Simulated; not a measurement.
# Mg/GaN/Mg: the effect of an inserted layer, part 4 of 6

Aim: how does a layer inserted at one face change the conductance of Mg/GaN/Mg? Both electrodes are Mg hcp(0001); the barrier is GaN wurtzite(0001) (whole bilayers). In the first transport cell, after relaxation, the nearest pair of electrode and barrier is Mg–N at 2.45 Å, at a slant, at the lower face and Mg–Ga at 2.99 Å, at a slant, at the upper one. Added layers are forced onto the same net, whatever their own spacing. All share a net of side 3.22 Å, which strains the lower electrode by +0.9 % and the barrier by +0.0 %, against typed lattice constants near PBE's. The first steps treat the bulk electrodes alone.

PBE DFT, plane waves, PAW files (the session's first sound run).

So far, transmission at the Fermi level (a spin, zone mean): step 4 (transmission over a wide range of energy, inserted clean, atomic planes in the …) 0.0192; step 5 (conductance on a fine mesh, inserted clean, atomic planes in the barrier 8) 0.0192. Also channels of the lower lead: step 4 0.882; step 5 0.901.

### Step 6. Relaxation, 17 atoms, inserted 1 monolayer of Pd at the left face

This step: PBE DFT, plane waves, PAW files.

System of this step: Mg/1 monolayer of Pd/GaN/Mg. The cell holds 17 atoms: 8 Mg, 1 Pd, 4 N and 4 Ga. Cell: a = 3.220 Å, b = 3.220 Å, c = 45.163 Å, α = 90.0°, β = 90.0°, γ = 120.0°. Vacuum lies along c.

The new interface needs a relaxation of its own, since bond lengths at the faces set the dipole and the overlap. A short slab in vacuum serves: only the barrier and the layers next to it are taken over, and later cells can add or drop layers in the barrier's middle. The dipole correction removes the field that unlike faces would set up across the vacuum.

Input file input.yaml:

```yaml
crystal:
  lattice:
    - [3.22, 0.0, 0.0]
    - [-1.61, 2.7886018002, 0.0]
    - [0.0, 0.0, 45.1625530555]
  atoms:
    - { symbol: Mg, position: [0.33333333, 0.66666667, 0.1771379043] }
    - { symbol: Mg, position: [0.0, 0.0, 0.2342187545] }
    - { symbol: Mg, position: [0.33333333, 0.66666667, 0.2912996048] }
    - { symbol: Mg, position: [0.0, 0.0, 0.348380455] }
    - { symbol: Pd, position: [0.33333333, 0.66666667, 0.3962116186] }
    - { symbol: "N", position: [0.66666667, 0.33333333, 0.4205680804] }
    - { symbol: Ga, position: [0.0, 0.0, 0.4348391957] }
    - { symbol: "N", position: [0.0, 0.0, 0.4785807441] }
    - { symbol: Ga, position: [0.66666667, 0.33333333, 0.4928518593] }
    - { symbol: "N", position: [0.66666667, 0.33333333, 0.5365934077] }
    - { symbol: Ga, position: [0.0, 0.0, 0.550864523] }
    - { symbol: "N", position: [0.0, 0.0, 0.5946060714] }
    - { symbol: Ga, position: [0.66666667, 0.33333333, 0.6088771866] }
    - { symbol: Mg, position: [0.0, 0.0, 0.651619545] }
    - { symbol: Mg, position: [0.33333333, 0.66666667, 0.7087003952] }
    - { symbol: Mg, position: [0.0, 0.0, 0.7657812455] }
    - { symbol: Mg, position: [0.33333333, 0.66666667, 0.8228620957] }
kpoints:
  mp_grid: { grid: [8, 8, 1] }
scf:
  occupations: { method: fermi_dirac, width: 0.1 }
  max_iter: 150
hamiltonian:
  xc: pbe
efield:
  axis: 3
  dipole_correction: true
relax:
  f_tol: 0.04
  max_steps: 60
output:
  forces: true
```

Started as:

```bash
$ dft run input.yaml --threads 4 --pin off --max-ram 10240MiB --backend cpu --events-out ev --progress --plain --runs-dir out
```

Numbers of over 12 decimals in the logs are rounded to 6 here.

What it wrote:

```text
[...]
Crystal: 17 atoms, lattice volume = 405.528 Å³
Basis set: ecut = 420 eV, 8059 PW (Γ), exchange–correlation on 48×48×640 points (8 copies of the dense FFT grid, shifted against one another)
Bands: 102, of which v1, the nominal top of the filled ones, is band 85 counted from 1 (84 counted from 0)
Symmetry: 6 space group operations
[...]
k-points: 10 of 64 (time reversal used)
[...]
SCF iter   1: F=—  HF=-39031.246478 eV  |F-HF|=—  |Δ(HF+E_count)|=         —  Δρ=9.82e-3  dr2=2.14e1  ethr=1.77e-3  p=-0.012 e·Å  D=-5.49e-3 V/Å  ΔV_dip=0.25 eV  dr2_dipole=1.80e1  V_vac-E_F(+/−)=3.91/3.66 eV  ⟨swp⟩=7.9  Hψ=4198  notcnv=0  defer=21
[...]
SCF iter   8: F=-39031.029181 eV  HF=-39031.029214 eV  |F-HF|=3.30e-5  |Δ(HF+E_count)|=   2.87e-6  Δρ=2.36e-5  dr2=1.95e-5  ethr=2.35e-8  p=-0.002 e·Å  D=-9.90e-4 V/Å  ΔV_dip=0.04 eV  dr2_dipole=1.44e-5  V_vac-E_F(+/−)=3.79/3.75 eV  ⟨swp⟩=4.0  Hψ=3120  notcnv=0
[...]
SCF 1 converged in 8 iterations: F = -39031.029181 eV  dr2 = 1.95e-5
[...]
relax step   1: F+E_penalty+E_count = -39031.02918137 eV  Δ(F+E_penalty+E_count) = +0.000e0 eV  max|allowed force component| = 5.138e0 eV/Å  Δτ_max = 0.0000 Å  (8 SCF iters, dr2 threshold 4.00e-5 eV, accepted)
[...]
SCF iter   6: F=-39032.113963 eV  HF=-39032.114007 eV  |F-HF|=4.34e-5  |Δ(HF+E_count)|=   2.42e-6  Δρ=4.76e-5  dr2=3.78e-5  ethr=5.88e-8  p=-0.003 e·Å  D=-1.26e-3 V/Å  ΔV_dip=0.06 eV  dr2_dipole=7.68e-6  V_vac-E_F(+/−)=3.80/3.74 eV  ⟨swp⟩=3.0  Hψ=3825  notcnv=0
[...]
SCF 2 converged in 6 iterations: F = -39032.113963 eV  dr2 = 3.78e-5
[...]
relax step   2: F+E_penalty+E_count = -39032.11396327 eV  Δ(F+E_penalty+E_count) = -1.085e0 eV  max|allowed force component| = 3.131e0 eV/Å  Δτ_max = 0.1946 Å  (6 SCF iters, dr2 threshold 1.00e-4 eV, accepted)
[...]
SCF iter   6: F=-39032.664050 eV  HF=-39032.664072 eV  |F-HF|=2.19e-5  |Δ(HF+E_count)|=   1.77e-6  Δρ=5.46e-5  dr2=2.45e-5  ethr=5.88e-8  p=-0.002 e·Å  D=-1.08e-3 V/Å  ΔV_dip=0.05 eV  dr2_dipole=1.75e-6  V_vac-E_F(+/−)=3.80/3.75 eV  ⟨swp⟩=3.0  Hψ=3827  notcnv=0
[...]
SCF 3 converged in 6 iterations: F = -39032.664050 eV  dr2 = 2.45e-5
relax step   3: F+E_penalty+E_count = -39032.66405037 eV  Δ(F+E_penalty+E_count) = -5.501e-1 eV  max|allowed force component| = 9.624e-1 eV/Å  Δτ_max = 0.1949 Å  (6 SCF iters, dr2 threshold 1.00e-4 eV, accepted)
[...]
relax step   4: F+E_penalty+E_count = -39032.86898160 eV  Δ(F+E_penalty+E_count) = -2.049e-1 eV  max|allowed force component| = 4.889e-1 eV/Å  Δτ_max = 0.2000 Å  (7 SCF iters, dr2 threshold 8.75e-5 eV, accepted)
[...]
relax step   5: F+E_penalty+E_count = -39032.95910641 eV  Δ(F+E_penalty+E_count) = -9.012e-2 eV  max|allowed force component| = 2.531e-1 eV/Å  Δτ_max = 0.1992 Å  (7 SCF iters, dr2 threshold 2.26e-5 eV, accepted)
[...]
relax step   6: F+E_penalty+E_count = -39032.98356779 eV  Δ(F+E_penalty+E_count) = -2.446e-2 eV  max|allowed force component| = 1.125e-1 eV/Å  Δτ_max = 0.1610 Å  (7 SCF iters, dr2 threshold 1.65e-5 eV, accepted)
[...]
relax step   7: F+E_penalty+E_count = -39032.98613249 eV  Δ(F+E_penalty+E_count) = -2.565e-3 eV  max|allowed force component| = 8.829e-2 eV/Å  Δτ_max = 0.0505 Å  (7 SCF iters, dr2 threshold 2.50e-6 eV, accepted)
SCF iter   1: F=—  HF=-39032.987286 eV  |F-HF|=—  |Δ(HF+E_count)|=         —  Δρ=5.30e-4  dr2=8.46e-3  ethr=7.83e-6  p=-0.000 e·Å  D=-1.16e-4 V/Å  ΔV_dip=0.01 eV  dr2_dipole=6.73e-4  V_vac-E_F(+/−)=3.77/3.77 eV  ⟨swp⟩=2.9  Hψ=1922  notcnv=0  defer=48
[...]
SCF iter   7: F=-39032.986860 eV  HF=-39032.986860 eV  |F-HF|=1.04e-7  |Δ(HF+E_count)|=   5.08e-8  Δρ=3.41e-6  dr2=9.78e-8  ethr=5.88e-11  p=-0.000 e·Å  D=-1.11e-4 V/Å  ΔV_dip=0.00 eV  dr2_dipole=1.84e-8  V_vac-E_F(+/−)=3.78/3.77 eV  ⟨swp⟩=3.0  Hψ=3751  notcnv=0
[...]
SCF 8 converged in 7 iterations: F = -39032.986860 eV  dr2 = 9.78e-8
relax step   8: F+E_penalty+E_count = -39032.98686008 eV  Δ(F+E_penalty+E_count) = -7.276e-4 eV  max|allowed force component| = 1.987e-2 eV/Å  Δτ_max = 0.0086 Å  (7 SCF iters, accepted)
SCF converged after 7 iterations
Free energy (F): -39032.986860 eV
[...]
Internal energy: -39032.802782 eV  (E = F + TS)
E sigma→0 (E₀):  -39032.894821 eV
Entropy (-TS):   -0.184078 eV (-10.828 meV/atom)
Fermi energy:    4.548723 eV
Dipole field:    D = -0.000239 V/Å  (p = -0.000535 e·Å, saw-weighted, corrected)
Work function:   Φ+ = 3.7787 eV (in doubt: plateau slope 1.1e-2 eV/Å)   Φ− = 3.7681 eV
[...]
--- Forces (eV/Å), atoms counted from 1 ---
  atom   1  Mg     0.00000000    -0.00000000    -0.00089202
  atom   2  Mg     0.00000000     0.00000000     0.00332017
  atom   3  Mg     0.00000000    -0.00000000    -0.00325558
  atom   4  Mg    -0.00000000     0.00000000     0.00103543
  atom   5  Pd     0.00000000     0.00000000    -0.00639651
  atom   6  N      0.00000000    -0.00000000     0.00795833
  atom   7  Ga     0.00000000     0.00000000    -0.01029493
  atom   8  N      0.00000000     0.00000000     0.01045964
  atom   9  Ga     0.00000000    -0.00000000    -0.00709510
  atom  10  N      0.00000000    -0.00000000    -0.00136219
  atom  11  Ga     0.00000000     0.00000000     0.01117433
  atom  12  N      0.00000000     0.00000000    -0.01986733
  atom  13  Ga     0.00000000    -0.00000000     0.01699167
  atom  14  Mg     0.00000000    -0.00000000     0.00031080
  atom  15  Mg     0.00000000    -0.00000000    -0.00043478
  atom  16  Mg     0.00000000     0.00000000    -0.00205611
  atom  17  Mg     0.00000000    -0.00000000     0.00038742
  max |Σ_I F_I| component: 1.68e-5 eV/Å
--- Relaxed structure (8 steps of the walk, 8 accepted, 0 SCFs on fresh bases) ---
  F+E_penalty+E_count = -39032.98686008 eV   max|allowed force component| = 1.987e-2 eV/Å
  atoms:
    - { symbol: Mg, position: [0.333333, 0.666667, 0.165387] }
    - { symbol: Mg, position: [-2.7628510975425618e-18, 1.9592171018235222e-17, 0.222997] }
    - { symbol: Mg, position: [0.333333, 0.666667, 0.279554] }
    - { symbol: Mg, position: [0, 1.9592171018235222e-17, 0.338651] }
    - { symbol: Pd, position: [0.333333, 0.666667, 0.379827] }
    - { symbol: N, position: [0.666667, 0.333333, 0.422690] }
    - { symbol: Ga, position: [1.8412632421167805e-17, 1.9592171018235222e-17, 0.435394] }
    - { symbol: N, position: [2.048875411004753e-17, 1.9592171018235222e-17, 0.480290] }
    - { symbol: Ga, position: [0.666667, 0.333333, 0.493567] }
    - { symbol: N, position: [0.666667, 0.333333, 0.538158] }
    - { symbol: Ga, position: [1.855911028347086e-17, 1.9592171018235222e-17, 0.551501] }
    - { symbol: N, position: [2.011928020016641e-17, 1.9592171018235222e-17, 0.596110] }
    - { symbol: Ga, position: [0.666667, 0.333333, 0.610794] }
    - { symbol: Mg, position: [3.808542977608266e-17, 1.9592171018235222e-17, 0.663115] }
    - { symbol: Mg, position: [0.333333, 0.666667, 0.721376] }
    - { symbol: Mg, position: [4.040491552603174e-17, 1.9592171018235222e-17, 0.778567] }
    - { symbol: Mg, position: [0.333333, 0.666667, 0.836014] }
```

Run time: 76 s. Hardware: 4 threads of Arm Neoverse V1, shared host; peak memory 1.3 GiB.

The steps of the relaxation:

```
step  energy less that of the first step (eV)  largest force component (eV/Å)
   1                                   0.0000                          5.1382
   2                                  -1.0848                          3.1309
   3                                  -1.6349                          0.9624
   4                                  -1.8398                          0.4889
   5                                  -1.9299                          0.2531
   6                                  -1.9544                          0.1125
   7                                  -1.9570                          0.0883
   8                                  -1.9577                          0.0199
```

Forces are held to the 6 operations that the run works with; a distortion that breaks them can't arise in this run.

The atoms that moved most (Å):

```
atom     dx     dy      dz  length
 Pd5  0.000  0.000  -0.740   0.740
Mg17  0.000  0.000   0.594   0.594
Mg16  0.000  0.000   0.577   0.577
Mg15  0.000  0.000   0.572   0.572
 Mg1  0.000  0.000  -0.531   0.531
 Mg3  0.000  0.000  -0.530   0.530
Mg14  0.000  0.000   0.519   0.519
 Mg2  0.000  0.000  -0.507   0.507
```

This step gave:

| Quantity | Value |
| --- | --- |
| free energy | -39032.9869 eV |
| Fermi energy | 4.549 eV |

The largest force component on a free atom ends at 0.020 eV/Å. At one or more of this run's solves the program warned of density in the dipole ramp over its bound, where dipole, forces and levels can be off.

(Continued in part 5 of 6.)

[Logs are printed without paths, hosts, clocks, repeated set-up lines and the standing remarks that a program may print on its own settings, such as how far it seeks lower states.]

[Hosts, paths, dates, database ids (printed as entryN), source tags and the programs' standing remarks are cut or masked in the printed files.]
